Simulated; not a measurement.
# MgI2/MgI2 (1T bilayer): band gap by G0W0 on PBE

How far does one-shot GW move the PBE gap of MgI2/MgI2 (1T bilayer)?

Main program and level: unnamed code; PBE, then G0W0 on it, plane waves, PAW.

Most raw output is cut from this account.

## Step 1: The starting structure

The cell holds 6 atoms: 2 Mg and 4 I. Its edges and angles: a = 4.210 Å, b = 4.210 Å, c = 47.000 Å, α = 90.0°, β = 90.0°, γ = 120.0°. It derives from I2Mg1. Regions: layer 1 (MgI2), 3 atoms (1 Mg and 2 I); layer 2 (MgI2), 3 atoms (1 Mg and 2 I). Vacuum lies along c.

The start is a generated structure, not a measured one. In the band run's own cell and settings the largest force is 0.10 eV/Å. Spin-orbit coupling is left out unless a step names it. The default PAW set here is soft_2. Its files were made with PBE. The Coulomb interaction is cut off across the vacuum.

## Step 2: Relaxing the structure

The structure is relaxed first.

This step: DFT, PBE-D3(BJ), plane waves, PAW.

input.yaml

```yaml
crystal:
  lattice:
    - [4.21, 0.0, 0.0]
    - [-2.105, 3.6459669499, 0.0]
    - [0.0, 0.0, 47.0]
  atoms:
    - { symbol: Mg, position: [0.0, 0.0, 0.4304255319] }
    - { symbol: I, position: [0.3333333333, 0.6666666667, 0.4659574468] }
    - { symbol: I, position: [0.6666666667, 0.3333333333, 0.3948936171] }
    - { symbol: Mg, position: [0.3333333333, 0.6666666667, 0.5695744681] }
    - { symbol: I, position: [0.0, 0.0, 0.6051063829] }
    - { symbol: I, position: [0.6666666667, 0.3333333333, 0.5340425532] }
  periodic: [true, true, false]
kpoints:
  mp_grid: { grid: [6, 6, 1] }
hamiltonian:
  xc: pbe
  dispersion: d3bj
scf:
  occupations: { method: fermi_dirac, width: 0.02 }
relax:
  f_tol: 0.01
  max_steps: 100
  cell: {}
```

Command:

```bash
dft run input.yaml --threads 4 --pin off --max-ram 17510MiB --backend cpu --events-out ev --progress --plain --runs-dir out
```

It took 34 s on 4 threads of Arm Neoverse V1, shared host; peak memory 1.1 GiB.

Step by step:

```
step  energy less that of the first step (eV)  largest force component (eV/Å)  volume (Å³)
   1                                   0.0000                          0.2251       721.43
   2                                  -0.0280                          0.1762       711.60
   3                                  -0.0400                          0.0746       706.94
   4                                  -0.0476                          0.0166       695.59
   5                                  -0.0479                          0.0064       693.85
  6*                                  -0.0472                          0.0064       693.85
```

Relaxation steps marked * repeat the geometry before them on a plane-wave basis chosen anew for their cell, so energy and pressure can jump there.

The run keeps the 6 symmetry operations that it works with, so distortions that break them were not tested.

```
cell as run  before  after  change
      a (Å)   4.210  4.129  -1.9 %
      b (Å)   4.210  4.129  -1.9 %
```

The atoms that moved most (Å, along periodic axes as changes of fractional coordinates times the final cell, across vacuum about the mean position):

```
atom     dx     dy      dz  length
  I3  0.000  0.000  -0.163   0.163
  I5  0.000  0.000   0.163   0.163
 Mg4  0.000  0.000   0.153   0.153
 Mg1  0.000  0.000  -0.152   0.152
  I2  0.000  0.000  -0.146   0.146
  I6  0.000  0.000   0.146   0.146
```

The relaxed structure:

```xyz
6
Lattice="4.1288 0.0000 0.0000 -2.0644 3.5756 0.0000 0.0000 0.0000 47.0000" Properties=species:S:1:pos:R:3
Mg    0.0000    0.0000   20.0775
I     0.0000    2.3837   21.7541
I     2.0644    1.1919   18.3974
Mg    0.0000    2.3837   26.9226
I     0.0000    0.0000   28.6025
I     2.0644    1.1919   25.2458
```

## Step 3: The PBE band structure

Levels along a band path and on the mesh show where this functional puts the band edges.

This step: DFT, PBE, plane waves, PAW.

The cell differs from the one that the last finished run ended in (c 47.000 → 43.600 Å).

input.yaml

```yaml
crystal:
  lattice:
    - [4.1287607801, 0.0, 0.0]
    - [-2.06438039, 3.5756117217, 0.0]
    - [0.0, 0.0, 43.6]
  atoms:
    - { symbol: Mg, position: [0.0, 0.0, 0.4215036239] }
    - { symbol: I, position: [0.3333333333, 0.6666666667, 0.4599560001] }
    - { symbol: I, position: [0.6666666667, 0.3333333333, 0.3829690009] }
    - { symbol: Mg, position: [0.3333333333, 0.6666666667, 0.5785012685] }
    - { symbol: I, position: [0.0, 0.0, 0.6170309991] }
    - { symbol: I, position: [0.6666666667, 0.3333333333, 0.540040629] }
  periodic: [true, true, false]
kpoints:
  mp_grid: { grid: [6, 6, 1] }
  band_path:
    path:
      - [0, 0, 0]
      - [0.5, 0, 0]
      - [0.3333333333333, 0.3333333333333, 0]
      - [0, 0, 0]
    npoints: 10
hamiltonian:
  xc: pbe
scf:
  occupations: { method: fermi_dirac, width: 0.02 }
  n_extra_bands: 6
output:
  eigenvalues: true
  forces: true
  stress: true
  write_density: true
  write_potential: true
  elf: true
  volumetric_format: npy
```

Elapsed: 22 s, on 4 threads; peak memory 1.4 GiB; 85 s of CPU time.

This step gave:

- filled bands: 44
- gap: 3.545 eV
- valence top at: Γ
- conduction bottom at: M
- least direct gap: 3.956 eV
- cell height: 43.60 Å
- thickness between outer atoms: 10.21 Å
- ionisation potential (top face): 6.324 eV
- electron affinity (top face): 2.779 eV

Over mesh and path the gap is 3.545 eV, from k = Γ to k = (0.500, 0.000, 0.000). The least direct gap found is 3.956 eV, at k = Γ. The program's warnings for this run: xc potential rough in thin density.

The electronic bands at the labelled points (eV, zero at the top of the highest nominally filled band):

```
  point  band 41  band 42  band 43  band 44  band 45  band 46  band 47  band 48
      Γ    -0.05    -0.05     0.00     0.00     3.96     4.44     4.90     4.96
halfway    -0.75    -0.35    -0.30    -0.19     4.46     4.57     5.45     5.66
      M    -0.87    -0.66    -0.57    -0.44     3.54     3.69     5.27     5.36
halfway    -1.00    -0.87    -0.72    -0.60     4.10     4.24     5.96     6.05
      K    -1.03    -0.85    -0.84    -0.67     4.35     4.41     6.06     6.34
halfway    -0.81    -0.74    -0.52    -0.29     4.74     4.87     5.95     5.96
      Γ    -0.05    -0.05     0.00     0.00     3.96     4.44     4.90     4.96
```

Valence density in the ca plane at fractional y = 0.000, with atoms of Mg and I within 0.2 Å of it. It is the smooth field of the valence electrons, not physical close to the nuclei.

Ten steps, logarithmic in the rise over the least value, from '0' (0 e/Å³) to '9' (21 e/Å³), each cell a mean:
```
00000000000000000000001588500000000000000000
00000000000000000000000143100000000000000000
00000000000000000000111000011100000000000000
00000000000000000011111000011111000001111100
00000000000000000011211000111211000001222110
00000000000000000011211000112211000011222110
00000000000000000011111000011111000001111110
00000000000000000001111000011110000000111000
00000000000000000000000111100000000000000000
00000000000000000000000376300000000000000000
00000000000000000000001699610000000000000000
```
Columns run along c (16.0 Å, from fractional 0.22 to 0.59 of the cell), rows up along a (4.1 Å). Atoms in or near the plane, at fractional coordinates: Mg at (0.42, 0.00).

ELF in the ca plane at fractional y = 0.000, with atoms of Mg and I within 0.2 Å of it. It is the smooth field of the valence electrons, not physical close to the nuclei.

Ten even steps from '0' (0.00) to '9' (0.81), each cell a mean:
```
00000000000000000000110344301100000000000003
00000000000000000012331122113321000001221102
00000000000000002356775200257764200035665421
00000000000000124688887412588887510258888741
00000000000000136899888522588898610279999962
00000000000000246899888512588898610279999962
00000000000000135789898522589888510268999851
00000000000000013567887311378876300146777531
00000000000000001234553011035542100013343211
00000000000000000001110244201110000000000002
00000000000000000000000433400000000000000003
```
Columns run along c (16.0 Å, from fractional 0.22 to 0.59 of the cell), rows up along a (4.1 Å). Atoms in or near the plane, at fractional coordinates: Mg at (0.42, 0.00).

## Step 4: One-shot GW

G0W0 replaces the xc potential by a self-energy built once from the orbitals of the start. Levels are corrected in the window of bands that the input names, at points of the mesh.

This step: G0W0 on PBE, plane waves, PAW.

input.yaml, the sections that differ from step 3:

```yaml
kpoints:
  mp_grid: { grid: [3, 3, 1] }
scf:
  occupations: { method: fixed }
  convergence: { dr2_threshold: 1.0e-10 }
gw:
  n_empty_bands: 949
  ecut_chi: 75.0
  qp_bands: [v2, c2]
  qp_kpoints: band_edges
  screening: { model: contour_deformation }
# crystal, hamiltonian: as in step 3
# output: removed
```

Wall time 12 min (4 threads); peak memory 13 GiB.

Numbers from this step:

```
bands summed                                    : 993
plane waves in the screening matrix             : 895
q-points in the mesh                            : 9
G0W0 gap over the corrected points              : 5.698 eV
k of the valence top                            : 0, 0, 0
k of the conduction bottom                      : 0, 0, 0
starting gap on the mesh                        : 3.943 eV
Z at the valence top                            : 0.7866
Z at the conduction bottom                      : 0.8177
least direct G0W0 gap over the corrected points : 5.698 eV
```

Over all 3 irreducible mesh points the G0W0 gap is 5.698 eV, direct, at k = Γ. The PBE gap of this run on the mesh is 3.943 eV. The two states that bound the G0W0 gap lie that far apart at the start, so the correction of the gap is 5.698 − 3.943 = +1.755 eV. The start of this run differs from the step before in mesh (6×6×1 and 3×3×1).

Labels follow the order of the start: v1 is the top filled band, c1 the lowest empty one; levels that stay degenerate share a row, the window can cut a multiplet, doubted levels are not marked in this list, bands outside the window were not corrected, and the list may be a part of the corrected levels. The levels before and after the correction (eV, zero at the valence-band top of each column):

```
           conduction bottom  valence top
Kohn-Sham               3.94         0.00
     G0W0               5.70         0.00
```

```
             level  occupation  energy (eV)
Kohn-Sham  Γ v2-v1           2        0.000
Kohn-Sham     Γ c1           0        3.943
Kohn-Sham     Γ c2           0        4.431
     G0W0  Γ v2-v1           2        0.000
     G0W0     Γ c1           0        5.698
     G0W0     Γ c2           0        6.293
```

The parts of the quasiparticle energy for the two states that bound the G0W0 gap, in eV on the run's own scale (QP = start + Σx + Σc − Vxc, with Σc at the quasiparticle energy):

```
             edge  k  band   start       Σx      Σc      Vxc      Z      QP
      valence top  Γ    43  −6.294  −17.945   1.768  −15.079  0.787  −7.392
conduction bottom  Γ    45  −2.351   −6.790  −3.409  −10.856  0.818  −1.694
```

## Step 5: Spin-orbit coupling in PBE

This run has two-component orbitals with spin-orbit coupling.

This step: DFT, PBE with spin-orbit coupling, plane waves, PAW.

input.yaml, the sections that differ from step 4:

```yaml
kpoints:
  mp_grid: { grid: [6, 6, 1] }
  band_path:
    path: [[0.0, 0.0, 0.0], [0.5, 0.0, 0.0], [0.3333333333, 0.3333333333, 0.0]]
    npoints: 1
scf:
  occupations: { method: fixed }
  n_extra_bands: 12
magnetization:
  noncollinear: true
  spin_orbit: true
output:
  eigenvalues: true
  forces: true
  stress: true
  write_density: true
  write_potential: true
  elf: true
  volumetric_format: npy
# crystal, hamiltonian: as in step 4
# gw: removed
```

Elapsed: 94 s, on 4 threads; peak memory 4.1 GiB.

This step gave:

```
gap                             : 3.189 eV
valence top at                  : Γ
conduction bottom at            : M
least direct gap                : 3.602 eV
cell height                     : 43.60 Å
thickness between outer atoms   : 10.21 Å
ionisation potential (top face) : 5.957 eV
electron affinity (top face)    : 2.768 eV
```

Over mesh and listed points the gap is 3.189 eV, from k = Γ to k = (0.500, 0.000, 0.000). The least direct gap found is 3.602 eV, at k = Γ. PBE+SOC against PBE: 3.189 − 3.545 = −0.356 eV, with the same mesh, set of files (read in its fully relativistic form for the spin-orbit run) and cutoff, and both edges at the same k points. The spin-orbit run sees mesh and listed points alone, so its gap is an upper bound: the coupling can move an edge off these points, the more so as this crystal has no centre of inversion, and the change over the zone, its sign included where it is small, is not known.

## Step 6: The runs together

Each gap is the least one over the points named; times are wall times on shared hosts, not benchmarks. A G0W0 time includes the run's own self-consistent start. Runs with listed points see these and the mesh alone, so an edge that moves elsewhere is missed. Rows marked * are further runs, not shown as steps, whose inputs differ from the G0W0 step on the same start in the columns given; solver thresholds can differ too.

```
    level   mesh       files, cutoff  bands summed, screening                         points  gap (eV)  valence top      conduction bottom  least direct gap (eV)     time
      PBE  6×6×1  soft_2 PAW, 420 eV                        -                  mesh and path     3.545            Γ  (0.500, 0.000, 0.000)                  3.956     22 s
  PBE+SOC  6×6×1  soft_2 PAW, 420 eV                        -         mesh and listed points     3.189            Γ  (0.500, 0.000, 0.000)                  3.602     94 s
G0W0@PBE*  3×3×1  soft_2 PAW, 420 eV               427, 41 eV  all 3 irreducible mesh points     5.506            Γ                      Γ                  5.506  2.1 min
 G0W0@PBE  3×3×1  soft_2 PAW, 420 eV               993, 75 eV  all 3 irreducible mesh points     5.698            Γ                      Γ                  5.698   12 min
```

## Step 7: What came out

| Item | Value |
| --- | --- |
| PBE gap over mesh and path | 3.545 eV, from k = Γ to k = (0.500, 0.000, 0.000) |
| G0W0@PBE gap over all 3 irreducible mesh points | 5.698 eV, direct, at k = Γ |
| PBE+SOC gap over mesh and listed points | 3.189 eV |
| GW settings | 3×3×1 mesh, 949 empty bands, screening to 75 eV |
| known limits | finite bands, screening cutoff and k mesh; no spin-orbit coupling in G0W0 |

In words: Over all 3 irreducible mesh points the G0W0 gap is 5.698 eV, direct, at k = Γ. The PBE gap of this run on the mesh is 3.943 eV. The two states that bound the G0W0 gap lie that far apart at the start, so the correction of the gap is 5.698 − 3.943 = +1.755 eV. The valence state moves by −7.392 − (−6.294) = −1.098 eV and the conduction state by −1.694 − (−2.351) = +0.657 eV, on the run's own scale; with 427 bands the edge states move by −0.756 and +0.807 eV, so the split between the edges depends on the bands and cutoff. Over mesh and path, PBE puts the conduction bottom at k = (0.500, 0.000, 0.000), where no G0W0 correction was computed. The G0W0 gap over the whole zone is therefore not known from this run; at its settings it can only be equal to or under the 5.698 eV found, and no correction is carried over from another point. For the start itself the gap is 3.545 eV over mesh and path and 3.943 eV on the mesh of the G0W0 run, in runs that differ in mesh (6×6×1 and 3×3×1). From 427 bands and 41 eV to 993 bands and 75 eV the gap moves by 5.698 − 5.506 = +0.192 eV; bands and screening cutoff rise together, so their parts are not told apart. Two runs can't test a law of convergence, so the limit is not known. PBE+SOC against PBE: 3.189 − 3.545 = −0.356 eV, with the same mesh, set of files (read in its fully relativistic form for the spin-orbit run) and cutoff, and both edges at the same k points. The spin-orbit run sees mesh and listed points alone, so its gap is an upper bound: the coupling can move an edge off these points, the more so as this crystal has no centre of inversion, and the change over the zone, its sign included where it is small, is not known. What spin-orbit coupling does to the G0W0 levels was not computed, so no sum with the G0W0 gap is formed. The G0W0 runs are scalar-relativistic. No pair of G0W0 runs that differ in the mesh alone is shown (3×3×1 is a supercell whose nearest images lie 12 Å apart), so the error from the mesh is not known here. G0W0 is shown with one set of atomic data (soft_2 PAW), so the error from the files is not known here.

[Paths, hosts, dates, memory and timing lines, banners, echoed tables and standing remarks are left out of the program output.]

[Logs are printed without paths, hosts, clocks, repeated set-up lines and the standing remarks that a program may print on its own settings, such as how far it seeks lower states.]

[Runs of the session that timed out or met a known fault of the program may be left out.]

[Cells called generated may have been cut or substituted from an entry of the Crystallography Open Database or the Materials Project.]

[Hosts, paths, dates, database ids (printed as entryN), source tags and the programs' standing remarks are cut or masked in the printed files.]
